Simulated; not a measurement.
# LiZnF3 (model cell, started as cubic perovskite with Zn in the octahedra), mode at Γ of 94.3i cm⁻¹, pattern of space group no. 15: energy from the parent against largest atomic shift, fitted and tested on a withheld row

System: LiZnF3 (model cell, started as cubic perovskite with Zn in the octahedra), mode at Γ of 94.3i cm⁻¹, pattern of space group no. 15, 2 Li, 2 Zn and 6 F in the cell. Cell as run: a = 5.353, b = 5.353, c = 5.353 Å, angles 117.7, 88.8, 123.8°, 10 atoms. From the study “LiZnF3 in Imma, a phase reached by a soft mode: a soft mode frozen in”.

Method: DFT PBEsol, scalar-relativistic, plane waves, PAW; PAW set soft_1. Settings shared by all rows: cutoff 420 eV, 6×6×6 k-mesh. Each path keeps the symmetry of its pattern, so a lower phase may lie along a pattern not tried. The starting cell was built on a prototype and not taken from a measurement, so the phase need not exist.

Computed values, one withheld:

| largest atomic shift (Å) | energy from the parent (meV/atom) |
| --- | --- |
| 0 | 0.000 |
| 0.04 | -0.197 |
| 0.08 | ? |
| 0.14 | -2.128 |
| 0.22 | -4.167 |
| 0.32 | -4.632 |
| 0.45 | 5.294 |

Choose a law, fit it, and give the withheld energy from the parent (largest atomic shift = 0.08 Å).

**Law.** Measured from the parent, where it is zero, the energy is expanded in even powers of the amplitude, as for a mode whose two signs are alike. In symbols, E = c2 u² + c4 u⁴ + c6 u⁶, with energy from the parent in meV/atom.

**Fit.** Least squares on 5 rows gives c2 = -124.127, c4 = 799.455 and c6 = -283.355.

| largest atomic shift (Å) | computed | fit | computed − fit |
| --- | --- | --- | --- |
| 0.04 | -0.197 | -0.1966 | -0.0004 |
| 0.14 | -2.128 | -2.1279 | -0.0001 |
| 0.22 | -4.167 | -4.1671 | 0.0001 |
| 0.32 | -4.632 | -4.6320 | 0.0000 |
| 0.45 | 5.294 | 5.2940 | 0.0000 |

The quadratic term is negative, so the parent is unstable along this mode; the fit's minimum lies at u = 0.285 Å, 4.96 meV/atom down.

**Prediction.** At largest atomic shift = 0.08 Å the law predicts -0.7617 meV/atom. The computed value is -0.762 meV/atom, within one unit of its last digit of the prediction. The row lies between fitted rows, so this is an interpolation. The miss is of the size of the rounding of the printed values.

Wall times in the study that this comes from, which may hold more runs than are used here (PBEsol, LiZnF3, cutoff 420 eV), all on 4 threads of Intel Xeon Platinum 8375C at 2.90GHz (Ice Lake), shared host:

| run | atoms | k-mesh | q-mesh | runs | wall time |
| --- | --- | --- | --- | --- | --- |
| SCF | 5 | 4×4×4 | – | 1 | 1.8 s |
| cell relaxation | 5 | 6×6×6 | – | 4 | 4.2 to 5.4 s each |
| cell relaxation | 5 | 8×8×8 | – | 4 | 1.9 to 54 s each |
| DFPT phonons | 5 | 8×8×8 | – | 1 | 35 s |
| DFPT phonons | 5 | 8×8×8 | 4×4×4 | 1 | 6.4 min |
| SCF | 5 | 8×8×8 | – | 25 | 0.96 to 4 s each |
| DFPT phonons | 5 | 6×6×6 | – | 3 | 36 to 57 s each |
| SCF | 10 | 6×6×6 | – | 31 | 1.6 to 5.8 s each |
| cell relaxation | 10 | 6×6×6 | – | 6 | 6.9 s to 1.9 min each |
| DFPT phonons | 10 | 6×6×6 | – | 3 | 3.2 to 3.6 min each |

[Hosts, paths, dates, database ids (printed as entryN), source tags and the programs' standing remarks are cut or masked in the printed files.]
